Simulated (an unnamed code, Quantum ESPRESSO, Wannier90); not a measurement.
# straight B chain, spacing 1.44 Å: Wannier functions and conductance, part 2 of 6

How many channels does the wire offer, and does a small Wannier basis get them right? The wire: straight B chain, spacing 1.44 Å.

Quantum ESPRESSO 7.5 and Wannier90 3.1.0; plane-wave DFT, PBE, GBRV ultrasoft pseudopotentials; cross-check by the unnamed code with PAW datasets.

So far. Step 2 (Ground state): The run needed 10 iterations to bring the estimated error under 1e-07 Ry.

### Step 6. Wannier functions and transport, with dis_win_max − E_F = 9.0

Level of this step: maximally localised Wannier functions and ballistic conductance; plane-wave DFT, PBE, GBRV ultrasoft pseudopotentials (Wannier90).

Contents of wan_try.win:

```
num_wann = 4
num_bands = 25
num_iter = 200
num_print_cycles = 20
conv_tol = 1e-8
conv_window = 5
guiding_centres = true
dis_num_iter = 1500
dis_conv_tol = 1e-8
dis_win_min = -15.8423
dis_win_max = 4.1577
dis_froz_max = -3.3423
search_shells = 120
fermi_energy = -4.8423

transport = true
transport_mode = bulk
one_dim_axis = z
dist_cutoff = 17.2
dist_cutoff_mode = one_dim
tran_win_min = -4.0
tran_win_max = 2.0
tran_energy_step = 0.02

bands_plot = true
bands_num_points = 96
begin kpoint_path
G 0.0 0.0 0.0 Z 0.0 0.0 0.5
end kpoint_path

begin projections
B:s;p
end projections

begin unit_cell_cart
ang
  8.0000000000 0.0000000000 0.0000000000
  0.0000000000 8.0000000000 0.0000000000
  0.0000000000 0.0000000000 1.4415000000
end unit_cell_cart

begin atoms_frac
  B  0.0000000000 0.0000000000 0.0000000000
end atoms_frac

mp_grid = 1 1 24
begin kpoints
  0.0 0.0 0.0000000000
  0.0 0.0 0.0416666667
  0.0 0.0 0.0833333333
  0.0 0.0 0.1250000000
  0.0 0.0 0.1666666667
  0.0 0.0 0.2083333333
  0.0 0.0 0.2500000000
  0.0 0.0 0.2916666667
  0.0 0.0 0.3333333333
  0.0 0.0 0.3750000000
  0.0 0.0 0.4166666667
  0.0 0.0 0.4583333333
  0.0 0.0 0.5000000000
  0.0 0.0 0.5416666667
  0.0 0.0 0.5833333333
  0.0 0.0 0.6250000000
  0.0 0.0 0.6666666667
  0.0 0.0 0.7083333333
  0.0 0.0 0.7500000000
  0.0 0.0 0.7916666667
  0.0 0.0 0.8333333333
  0.0 0.0 0.8750000000
  0.0 0.0 0.9166666667
  0.0 0.0 0.9583333333
end kpoints
```

Command:

```bash
> OMP_NUM_THREADS=1 wannier90.x wan_try > wan_try.run.log
```

What it wrote:

```text
+---------------------------------------------------+
             |                                                   |
             |                   WANNIER90                       |
             |                                                   |
             +---------------------------------------------------+
             |                                                   |
             |        Welcome to the Maximally-Localized         |
             |        Generalized Wannier Functions code         |
[...]
|  Wannier90 Developer Group:                       |
             |    Giovanni Pizzi    (EPFL)                       |
             |    Valerio Vitale    (Cambridge)                  |
             |    David Vanderbilt  (Rutgers University)         |
             |    Nicola Marzari    (EPFL)                       |
             |    Ivo Souza         (Universidad del Pais Vasco) |
             |    Arash A. Mostofi  (Imperial College London)    |
             |    Jonathan R. Yates (University of Oxford)       |
[...]
|  For the full list of Wannier90 3.x authors,      |
             |  please check the code documentation and the      |
             |  README on the GitHub page of the code            |
[...]
|  Please cite                                      |
[...]
|  [ref] "Wannier90 as a community code:            |
             |        new features and applications",            |
             |        G. Pizzi et al., J. Phys. Cond. Matt. 32,  |
             |        165902 (2020).                             |
[...]
|  in any publications arising from the use of      |
             |  this code. For the method please cite            |
[...]
|  [ref] "Maximally Localized Generalised Wannier   |
             |         Functions for Composite Energy Bands"     |
             |         N. Marzari and D. Vanderbilt              |
             |         Phys. Rev. B 56 12847 (1997)              |
[...]
|  [ref] "Maximally Localized Wannier Functions     |
             |         for Entangled Energy Bands"               |
             |         I. Souza, N. Marzari and D. Vanderbilt    |
             |         Phys. Rev. B 65 035109 (2001)             |
[...]
| Copyright (c) 1996-2020                           |
             |        The Wannier90 Developer Group and          |
             |        individual contributors                    |
[...]
|      Release: 3.1.0        5th March    2020      |
[...]
| This program is free software; you can            |
[...]
|                        Shell   # Nearest-Neighbours                        |
 |                        -----   --------------------                        |
 |                          1               2                                 |
 |                          5               4                                 |
[...]
| Completeness relation is fully satisfied [Eq. (B1), PRB 56, 12847 (1997)]  |
[...]
|                  b_k Vectors (Ang^-1) and Weights (Ang^2)                  |
 |                  ----------------------------------------                  |
 |            No.         b_k(x)      b_k(y)      b_k(z)        w_b           |
 |            ---        --------------------------------     --------        |
 |             1         0.000000    0.000000    0.181616    15.158703        |
 |             2         0.000000    0.000000   -0.181616    15.158703        |
 |             3         0.785398    0.000000    0.000000     0.810569        |
 |             4         0.000000    0.785398    0.000000     0.810569        |
 |             5         0.000000   -0.785398    0.000000     0.810569        |
 |             6        -0.785398    0.000000    0.000000     0.810569        |
[...]
|                           b_k Directions (Ang^-1)                          |
 |                           -----------------------                          |
 |            No.           x           y           z                         |
 |            ---        --------------------------------                     |
 |             1         0.000000    0.000000    0.181616                     |
 |             2         0.785398    0.000000    0.000000                     |
 |             3         0.000000    0.785398    0.000000                     |
[...]
 *============================================================================*

 Starting a new Wannier90 calculation ...

 Reading overlaps from wan_try.mmn

 Reading projections from wan_try.amn

 *------------------------------- DISENTANGLE --------------------------------*
 +----------------------------------------------------------------------------+
 |                              Energy  Windows                               |
 |                              ---------------                               |
 |                   Outer:  -15.84230  to    4.15770  (eV)                   |
 |                   Inner:  -15.84230  to   -3.34230  (eV)                   |
 +----------------------------------------------------------------------------+
 Error at k-point    7 ndimwin  3 num_wann  4
 Exiting.......
 dis_windows: Energy window contains fewer states than number of target WFs
[the rest left out]
[key lines of the parts left out:]
|  Fermi energy (eV)                         :            -4.842             |
```

The program refused the input before any cycle.

The fault put into the input: an outer window with fewer states than Wannier functions at some k (dis_win_max − E_F = 9.0).

The outer window must hold at least num_wann states at every k: widen it, with enough bands computed to fill it.

(Continued in part 3 of 6.)

[Logs are printed without paths, hosts, clocks, repeated set-up lines and the standing remarks that a program may print on its own settings, such as how far it seeks lower states.]

[Hosts, paths, dates, database ids (printed as entryN), source tags and the programs' standing remarks are cut or masked in the printed files.]

[Maps of the electrostatic potential energy from the unnamed code leave out the sawtooth potential of an applied field or a dipole correction, so their vacuum need not be flat; planar profiles and work functions include it.]
